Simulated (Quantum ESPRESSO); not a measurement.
# How cutoff, mesh and threshold together moves the magnetism of Eu

Two starts of Eu are run at each rung of cutoff, mesh and threshold together.

Main program and level: Quantum ESPRESSO 7.5; PBE; plane waves with SSSP 1.3 efficiency PBE potentials, no spin-orbit coupling (settings of the first rung).

The database entry behind the starting cell differs from later determinations by our own check (about 0.5 % long), so it need not match the best structure at ambient conditions.

## (1) The structure

Symmetry: Im-3m, No. 229, cubic system. The conventional cell has a = 4.606 Å, b = 4.606 Å, c = 4.606 Å, α = 90.00°, β = 90.00°, γ = 90.00°. Eu has 8 Eu at 3.99 Å nearest.

The cell comes from the Crystallography Open Database.

## (2) Rung 1, start ferro +

File pw.in:

```
&CONTROL
  calculation = 'scf'
  prefix = 'pwscf'
  outdir = './tmp'
  pseudo_dir = './pseudo'
  disk_io = 'nowf'
/
&SYSTEM
  ibrav = 0
  nat = 1
  ntyp = 1
  ecutwfc = 28
  ecutrho = 220
  nbnd = 18
  occupations = 'smearing'
  smearing = 'fd'
  degauss = 0.00999582
  nspin = 2
  starting_magnetization(1) = 0.4118
/
&ELECTRONS
  conv_thr = 1d-06
  electron_maxstep = 150
  mixing_beta = 0.3
/
ATOMIC_SPECIES
Eu    151.9640 Eu.paw.z_17.atompaw.wentzcovitch.v1.2.upf
CELL_PARAMETERS angstrom
  -2.3030000000    2.3030000000    2.3030000000
   2.3030000000   -2.3030000000    2.3030000000
   2.3030000000    2.3030000000   -2.3030000000
ATOMIC_POSITIONS crystal
Eu      0.0000000000    0.0000000000    0.0000000000
K_POINTS automatic
4 4 4 0 0 0
```

Launch:

```console
$ OMP_NUM_THREADS=1 mpirun -n 2 pw.x -nk 2 -in pw.in > pw.out
```

Log:

```text
Program PWSCF v.7.5 starts

     file Eu.paw.z_17.atompaw.wentzcovitch.v1.2.upf: wavefunction(s)  6S 0P 5D 0D 4F 0F renormalized
     Message from routine setup:
     using ibrav=0 with symmetry is DISCOURAGED, use correct ibrav instead

     K-points division:     npool     =       2
     Subspace diagonalization in iterative solution of the eigenvalue problem:

     bravais-lattice index     =            0
     lattice parameter (alat)  =       7.5380  a.u.
     unit-cell volume          =     329.7148 (a.u.)^3
     number of atoms/cell      =            1
     number of atomic types    =            1
     number of electrons       =        17.00
     number of Kohn-Sham states=           18
     kinetic-energy cutoff     =      28.0000  Ry
     charge density cutoff     =     220.0000  Ry
     scf convergence threshold =      1.0E-06
     mixing beta               =       0.3000
     number of iterations used =            8  plain     mixing
     Exchange-correlation= SLA PW PBX PBC
                           (   1   4   3   4   0   0   0)

     celldm(1)=   7.537953  celldm(2)=   0.000000  celldm(3)=   0.000000
     celldm(4)=   0.000000  celldm(5)=   0.000000  celldm(6)=   0.000000

     crystal axes: (cart. coord. in units of alat)
               a(1) = (  -0.577350   0.577350   0.577350 )
               a(2) = (   0.577350  -0.577350   0.577350 )
               a(3) = (   0.577350   0.577350  -0.577350 )

     reciprocal axes: (cart. coord. in units 2 pi/alat)
               b(1) = ( -0.000000  0.866025  0.866025 )
               b(2) = (  0.866025 -0.000000  0.866025 )
               b(3) = (  0.866025  0.866025  0.000000 )

     PseudoPot. # 1 for Eu read from file:
     Eu.paw.z_17.atompaw.wentzcovitch.v1.2.upf
     Pseudo is Projector augmented-wave + core cor, Zval = 17.0

     atomic species   valence    mass     pseudopotential
     Eu               17.00   151.96400     Eu( 1.00)

     Starting magnetic structure
     atomic species   magnetization
     Eu              0.412

     48 Sym. Ops., with inversion, found

   Cartesian axes

     site n.     atom                  positions (alat units)
         1        Eu     tau(   1) = (   0.0000000   0.0000000   0.0000000  )

     number of k points=     8  Fermi-Dirac smearing, width (Ry)=  0.0100
                       cart. coord. in units 2pi/alat
        k(    1) = (   0.0000000   0.0000000   0.0000000), wk =   0.0156250
        k(    2) = (   0.2165064   0.2165064   0.0000000), wk =   0.1875000
        k(    3) = (  -0.4330127  -0.4330127   0.0000000), wk =   0.0937500
        k(    4) = (   0.4330127   0.2165064   0.2165064), wk =   0.3750000
        k(    5) = (   0.4330127   0.4330127   0.4330127), wk =   0.0312500
        k(    6) = (   0.0000000   0.0000000   0.4330127), wk =   0.0937500
        k(    7) = (  -0.8660254  -0.2165064  -0.2165064), wk =   0.1875000
        k(    8) = (  -0.8660254  -0.8660254  -0.8660254), wk =   0.0156250

     Dense  grid:    18173 G-vectors     FFT dimensions: (  36,  36,  36)

     Smooth grid:     6603 G-vectors     FFT dimensions: (  25,  25,  25)

     Generating pointlists ...
     new r_m :   0.4125 (alat units)  3.1094 (a.u.) for type    1

     Initial potential from superposition of free atoms

     starting charge      16.9953, renormalised to      17.0000
     Starting wfcs are   32 randomized atomic wfcs
     Checking if some PAW data can be deallocated...

     Self-consistent Calculation

     iteration #  1     ecut=    28.00 Ry     beta= 0.30
     Davidson diagonalization with overlap
     ethr =  1.00E-02,  avg # of iterations =  5.5

     total energy              =    -641.23486768 Ry
     estimated scf accuracy    <       2.03620967 Ry

     total magnetization       =     6.05 Bohr mag/cell
     absolute magnetization    =     6.05 Bohr mag/cell

     iteration #  2     ecut=    28.00 Ry     beta= 0.30
     Davidson diagonalization with overlap
     ethr =  1.00E-02,  avg # of iterations =  3.5

     total energy              =    -640.65463327 Ry
     estimated scf accuracy    <      19.03319078 Ry

     total magnetization       =     2.18 Bohr mag/cell
     absolute magnetization    =     2.18 Bohr mag/cell

     [... further iterations left out ...]

     iteration # 20     ecut=    28.00 Ry     beta= 0.30
     Davidson diagonalization with overlap
     ethr =  1.96E-06,  avg # of iterations =  1.1

     total energy              =    -642.53865338 Ry
     estimated scf accuracy    <       0.00019508 Ry

     total magnetization       =     7.35 Bohr mag/cell
     absolute magnetization    =     7.35 Bohr mag/cell

     iteration # 21     ecut=    28.00 Ry     beta= 0.30
     Davidson diagonalization with overlap
     ethr =  1.15E-06,  avg # of iterations =  1.1

     Magnetic moment per site  (integrated on atomic sphere of radius R)
     atom   1 (R=0.413)  charge= 15.7405  magn=  7.0464

     End of self-consistent calculation

     [... lines left out ...]
     the Fermi energy is     7.6761 ev

!    total energy              =    -642.53867487 Ry
     total all-electron energy =      -642.538675 Ry
     estimated scf accuracy    <       0.00000052 Ry
     smearing contrib. (-TS)   =      -0.01201066 Ry
     internal energy E=F+TS    =    -642.52666421 Ry

     The total energy is F=E-TS. E is the sum of the following terms:
     one-electron contribution =    -107.43500543 Ry
     hartree contribution      =      63.75003806 Ry
     xc contribution           =     -21.16817890 Ry
     ewald contribution        =    -120.83283303 Ry
     one-center paw contrib.   =    -456.84068490 Ry

     total magnetization       =     7.34 Bohr mag/cell
     absolute magnetization    =     7.34 Bohr mag/cell

     convergence has been achieved in  21 iterations

=------------------------------------------------------------------------------=
   JOB DONE.
=------------------------------------------------------------------------------=
```

Elapsed: 20 s, on 2 MPI ranks of Arm Neoverse V2, shared host; peak memory 0.28 GiB.

Spin moment in the atom's sphere by atom:

```
atom  spin moment in the atom's sphere (μB)
 Eu1                                   7.05
```

This step gave:

```
magnetization : 7.339 μB
final state   : ferromagnetic
```

## (3) Rung 1, start antiferro q=(1/2,1/2,1/2) +-

The wavevector q is in fractions of the reciprocal vectors of the crystal's primitive cell, as the cells of these inputs are built from it; moments change sign between cells as cos(2π q·R).

File pw.in:

```
&CONTROL
  calculation = 'scf'
  prefix = 'pwscf'
  outdir = './tmp'
  pseudo_dir = './pseudo'
  disk_io = 'nowf'
/
&SYSTEM
  ibrav = 0
  nat = 2
  ntyp = 2
  ecutwfc = 28
  ecutrho = 220
  nbnd = 24
  occupations = 'smearing'
  smearing = 'fd'
  degauss = 0.00999582
  nspin = 2
  starting_magnetization(1) = 0.4118
  starting_magnetization(2) = -0.4118
/
&ELECTRONS
  conv_thr = 2d-06
  electron_maxstep = 150
  mixing_beta = 0.3
/
ATOMIC_SPECIES
Eu1   151.9640 Eu.paw.z_17.atompaw.wentzcovitch.v1.2.upf
Eu2   151.9640 Eu.paw.z_17.atompaw.wentzcovitch.v1.2.upf
CELL_PARAMETERS angstrom
  -4.6060000000    4.6060000000    4.6060000000
   0.0000000000    0.0000000000    4.6060000000
   0.0000000000    4.6060000000    0.0000000000
ATOMIC_POSITIONS crystal
Eu1     0.0000000000    0.0000000000    0.0000000000
Eu2     0.5000000000    0.0000000000    0.0000000000
K_POINTS automatic
2 4 4 0 0 0
```

Log:

```text
     [... lines left out ...]
Program PWSCF v.7.5 starts
     [... lines left out ...]
     number of atoms/cell      =            2
     [... lines left out ...]
     number of electrons       =        34.00
     number of Kohn-Sham states=           24
     kinetic-energy cutoff     =      28.0000  Ry
     charge density cutoff     =     220.0000  Ry
     scf convergence threshold =      2.0E-06
     [... lines left out ...]
     48 Sym. Ops., with inversion, found
     [... lines left out ...]
     number of k points=     6  Fermi-Dirac smearing, width (Ry)=  0.0100
     [... lines left out ...]
     iteration # 53     ecut=    28.00 Ry     beta= 0.30
     [... lines left out ...]
     Magnetic moment per site  (integrated on atomic sphere of radius R)
     atom   1 (R=0.206)  charge= 15.7380  magn=  6.8776
     atom   2 (R=0.206)  charge= 15.7394  magn= -6.8805
     [... lines left out ...]
     the Fermi energy is     7.7081 ev
!    total energy              =   -1285.07160032 Ry
     [... lines left out ...]
     estimated scf accuracy    <       0.00000063 Ry
     smearing contrib. (-TS)   =      -0.02456283 Ry
     [... lines left out ...]
     total magnetization       =    -0.01 Bohr mag/cell
     absolute magnetization    =    13.89 Bohr mag/cell
     convergence has been achieved in  53 iterations
```

The job ended after 2.1 min (2 MPI ranks; peak memory 0.49 GiB; 4.3 min of CPU time).

Spin moment in the atom's sphere by atom:

```
atom  spin moment in the atom's sphere (μB)
 Eu1                                   6.88
 Eu2                                  -6.88
```

Read from the output:

```yaml
magnetization: -0.006 μB
final_state: antiferromagnetic
```

## (4) Rung 2, start ferro +

File pw.in:

```
&CONTROL
  calculation = 'scf'
  prefix = 'pwscf'
  outdir = './tmp'
  pseudo_dir = './pseudo'
  disk_io = 'nowf'
/
&SYSTEM
  ibrav = 0
  nat = 1
  ntyp = 1
  ecutwfc = 38
  ecutrho = 300
  nbnd = 18
  occupations = 'smearing'
  smearing = 'fd'
  degauss = 0.00999582
  nspin = 2
  starting_magnetization(1) = 0.4118
/
&ELECTRONS
  conv_thr = 1d-07
  electron_maxstep = 150
  mixing_beta = 0.3
/
ATOMIC_SPECIES
Eu    151.9640 Eu.paw.z_17.atompaw.wentzcovitch.v1.2.upf
CELL_PARAMETERS angstrom
  -2.3030000000    2.3030000000    2.3030000000
   2.3030000000   -2.3030000000    2.3030000000
   2.3030000000    2.3030000000   -2.3030000000
ATOMIC_POSITIONS crystal
Eu      0.0000000000    0.0000000000    0.0000000000
K_POINTS automatic
6 6 6 0 0 0
```

Log:

```text
     [... lines left out ...]
Program PWSCF v.7.5 starts
     [... lines left out ...]
     number of atoms/cell      =            1
     [... lines left out ...]
     number of electrons       =        17.00
     number of Kohn-Sham states=           18
     kinetic-energy cutoff     =      38.0000  Ry
     charge density cutoff     =     300.0000  Ry
     scf convergence threshold =      1.0E-07
     [... lines left out ...]
     48 Sym. Ops., with inversion, found
     [... lines left out ...]
     number of k points=    16  Fermi-Dirac smearing, width (Ry)=  0.0100
     [... lines left out ...]
     iteration # 15     ecut=    38.00 Ry     beta= 0.30
     [... lines left out ...]
     Magnetic moment per site  (integrated on atomic sphere of radius R)
     atom   1 (R=0.413)  charge= 15.7451  magn=  7.0851
     [... lines left out ...]
     the Fermi energy is     7.7005 ev
!    total energy              =    -642.54012103 Ry
     [... lines left out ...]
     estimated scf accuracy    <       0.00000004 Ry
     smearing contrib. (-TS)   =      -0.01226101 Ry
     [... lines left out ...]
     total magnetization       =     7.41 Bohr mag/cell
     absolute magnetization    =     7.41 Bohr mag/cell
     convergence has been achieved in  15 iterations
```

Run time: 22 s. Hardware: 2 MPI ranks; peak memory 0.4 GiB; 45 s of CPU time.

Read from the output:

```
magnetization  : 7.411 μB
final state    : ferromagnetic
largest moment : 7.085 μB
```

## (5) Rung 2, start antiferro q=(1/2,1/2,1/2) +-

File pw.in:

```
&CONTROL
  calculation = 'scf'
  prefix = 'pwscf'
  outdir = './tmp'
  pseudo_dir = './pseudo'
  disk_io = 'nowf'
/
&SYSTEM
  ibrav = 0
  nat = 2
  ntyp = 2
  ecutwfc = 38
  ecutrho = 300
  nbnd = 24
  occupations = 'smearing'
  smearing = 'fd'
  degauss = 0.00999582
  nspin = 2
  starting_magnetization(1) = 0.4118
  starting_magnetization(2) = -0.4118
/
&ELECTRONS
  conv_thr = 2d-07
  electron_maxstep = 150
  mixing_beta = 0.3
/
ATOMIC_SPECIES
Eu1   151.9640 Eu.paw.z_17.atompaw.wentzcovitch.v1.2.upf
Eu2   151.9640 Eu.paw.z_17.atompaw.wentzcovitch.v1.2.upf
CELL_PARAMETERS angstrom
  -4.6060000000    4.6060000000    4.6060000000
   0.0000000000    0.0000000000    4.6060000000
   0.0000000000    4.6060000000    0.0000000000
ATOMIC_POSITIONS crystal
Eu1     0.0000000000    0.0000000000    0.0000000000
Eu2     0.5000000000    0.0000000000    0.0000000000
K_POINTS automatic
3 6 6 0 0 0
```

Log:

```text
     [... lines left out ...]
Program PWSCF v.7.5 starts
     [... lines left out ...]
     number of atoms/cell      =            2
     [... lines left out ...]
     number of electrons       =        34.00
     number of Kohn-Sham states=           24
     kinetic-energy cutoff     =      38.0000  Ry
     charge density cutoff     =     300.0000  Ry
     scf convergence threshold =      2.0E-07
     [... lines left out ...]
     48 Sym. Ops., with inversion, found
     [... lines left out ...]
     number of k points=    10  Fermi-Dirac smearing, width (Ry)=  0.0100
     [... lines left out ...]
     iteration # 34     ecut=    38.00 Ry     beta= 0.30
     [... lines left out ...]
     Magnetic moment per site  (integrated on atomic sphere of radius R)
     atom   1 (R=0.206)  charge= 15.7444  magn=  6.8806
     atom   2 (R=0.206)  charge= 15.7446  magn= -6.8798
     [... lines left out ...]
     the Fermi energy is     7.7278 ev
!    total energy              =   -1285.07388652 Ry
     [... lines left out ...]
     estimated scf accuracy    <       0.00000004 Ry
     smearing contrib. (-TS)   =      -0.02431382 Ry
     [... lines left out ...]
     total magnetization       =     0.00 Bohr mag/cell
     absolute magnetization    =    13.89 Bohr mag/cell
     convergence has been achieved in  34 iterations
```

Elapsed: 2.1 min, on 2 MPI ranks; peak memory 0.71 GiB; 4.3 min of CPU time.

Read from the output:

```yaml
magnetization: 0 μB
final_state: antiferromagnetic
largest_moment: 6.881 μB
```

## (6) Rung 3, start ferro +

File pw.in:

```
&CONTROL
  calculation = 'scf'
  prefix = 'pwscf'
  outdir = './tmp'
  pseudo_dir = './pseudo'
  disk_io = 'nowf'
/
&SYSTEM
  ibrav = 0
  nat = 1
  ntyp = 1
  ecutwfc = 50
  ecutrho = 400
  nbnd = 18
  occupations = 'smearing'
  smearing = 'fd'
  degauss = 0.00999582
  nspin = 2
  starting_magnetization(1) = 0.4118
/
&ELECTRONS
  conv_thr = 2d-09
  electron_maxstep = 150
  mixing_beta = 0.3
/
ATOMIC_SPECIES
Eu    151.9640 Eu.paw.z_17.atompaw.wentzcovitch.v1.2.upf
CELL_PARAMETERS angstrom
  -2.3030000000    2.3030000000    2.3030000000
   2.3030000000   -2.3030000000    2.3030000000
   2.3030000000    2.3030000000   -2.3030000000
ATOMIC_POSITIONS crystal
Eu      0.0000000000    0.0000000000    0.0000000000
K_POINTS automatic
8 8 8 0 0 0
```

Log:

```text
     [... lines left out ...]
Program PWSCF v.7.5 starts
     [... lines left out ...]
     number of atoms/cell      =            1
     [... lines left out ...]
     number of electrons       =        17.00
     number of Kohn-Sham states=           18
     kinetic-energy cutoff     =      50.0000  Ry
     charge density cutoff     =     400.0000  Ry
     scf convergence threshold =      2.0E-09
     [... lines left out ...]
     48 Sym. Ops., with inversion, found
     [... lines left out ...]
     number of k points=    29  Fermi-Dirac smearing, width (Ry)=  0.0100
     [... lines left out ...]
     iteration # 22     ecut=    50.00 Ry     beta= 0.30
     [... lines left out ...]
     Magnetic moment per site  (integrated on atomic sphere of radius R)
     atom   1 (R=0.413)  charge= 15.7449  magn=  7.0700
     [... lines left out ...]
     the Fermi energy is     7.7019 ev
!    total energy              =    -642.54040106 Ry
     [... lines left out ...]
     estimated scf accuracy    <          1.1E-11 Ry
     smearing contrib. (-TS)   =      -0.01230492 Ry
     [... lines left out ...]
     total magnetization       =     7.38 Bohr mag/cell
     absolute magnetization    =     7.38 Bohr mag/cell
     convergence has been achieved in  22 iterations
```

The job ended after 56 s (2 MPI ranks; peak memory 0.56 GiB; 1.9 min of CPU time).

This step gave:

| Property | Result |
| --- | --- |
| magnetization | 7.382 μB |
| final state | ferromagnetic |
| largest moment | 7.070 μB |

## (7) Rung 3, start antiferro q=(1/2,1/2,1/2) +-

File pw.in:

```
&CONTROL
  calculation = 'scf'
  prefix = 'pwscf'
  outdir = './tmp'
  pseudo_dir = './pseudo'
  disk_io = 'nowf'
/
&SYSTEM
  ibrav = 0
  nat = 2
  ntyp = 2
  ecutwfc = 50
  ecutrho = 400
  nbnd = 24
  occupations = 'smearing'
  smearing = 'fd'
  degauss = 0.00999582
  nspin = 2
  starting_magnetization(1) = 0.4118
  starting_magnetization(2) = -0.4118
/
&ELECTRONS
  conv_thr = 4d-09
  electron_maxstep = 150
  mixing_beta = 0.3
/
ATOMIC_SPECIES
Eu1   151.9640 Eu.paw.z_17.atompaw.wentzcovitch.v1.2.upf
Eu2   151.9640 Eu.paw.z_17.atompaw.wentzcovitch.v1.2.upf
CELL_PARAMETERS angstrom
  -4.6060000000    4.6060000000    4.6060000000
   0.0000000000    0.0000000000    4.6060000000
   0.0000000000    4.6060000000    0.0000000000
ATOMIC_POSITIONS crystal
Eu1     0.0000000000    0.0000000000    0.0000000000
Eu2     0.5000000000    0.0000000000    0.0000000000
K_POINTS automatic
4 8 8 0 0 0
```

Log:

```text
     [... lines left out ...]
Program PWSCF v.7.5 starts
     [... lines left out ...]
     number of atoms/cell      =            2
     [... lines left out ...]
     number of electrons       =        34.00
     number of Kohn-Sham states=           24
     kinetic-energy cutoff     =      50.0000  Ry
     charge density cutoff     =     400.0000  Ry
     scf convergence threshold =      4.0E-09
     [... lines left out ...]
     48 Sym. Ops., with inversion, found
     [... lines left out ...]
     number of k points=    19  Fermi-Dirac smearing, width (Ry)=  0.0100
     [... lines left out ...]
     iteration # 74     ecut=    50.00 Ry     beta= 0.30
     [... lines left out ...]
     Magnetic moment per site  (integrated on atomic sphere of radius R)
     atom   1 (R=0.206)  charge= 15.7445  magn=  6.8806
     atom   2 (R=0.206)  charge= 15.7444  magn= -6.8809
     [... lines left out ...]
     the Fermi energy is     7.7244 ev
!    total energy              =   -1285.07501996 Ry
     [... lines left out ...]
     estimated scf accuracy    <          2.3E-09 Ry
     smearing contrib. (-TS)   =      -0.02389065 Ry
     [... lines left out ...]
     total magnetization       =    -0.00 Bohr mag/cell
     absolute magnetization    =    13.89 Bohr mag/cell
     convergence has been achieved in  74 iterations
```

Elapsed: 8.4 min, on 2 MPI ranks; peak memory 1.1 GiB.

Read from the output:

| Property | Result |
| --- | --- |
| magnetization | 0 μB |
| final state | antiferromagnetic |
| largest moment | 6.881 μB |

[end of part 1 of 2]

[Logs and program files are shortened in this print: banners, set-up blocks, solver, clock and traceback lines can be left out without a mark of their own.]

[Logs are printed without paths, hosts, clocks, repeated set-up lines and the standing remarks that a program may print on its own settings, such as how far it seeks lower states.]

[Hosts, paths, dates, database ids (printed as entryN), source tags and the programs' standing remarks are cut or masked in the printed files.]

[Where a cell is said to come from a database of computed structures, the database is the Materials Project.]
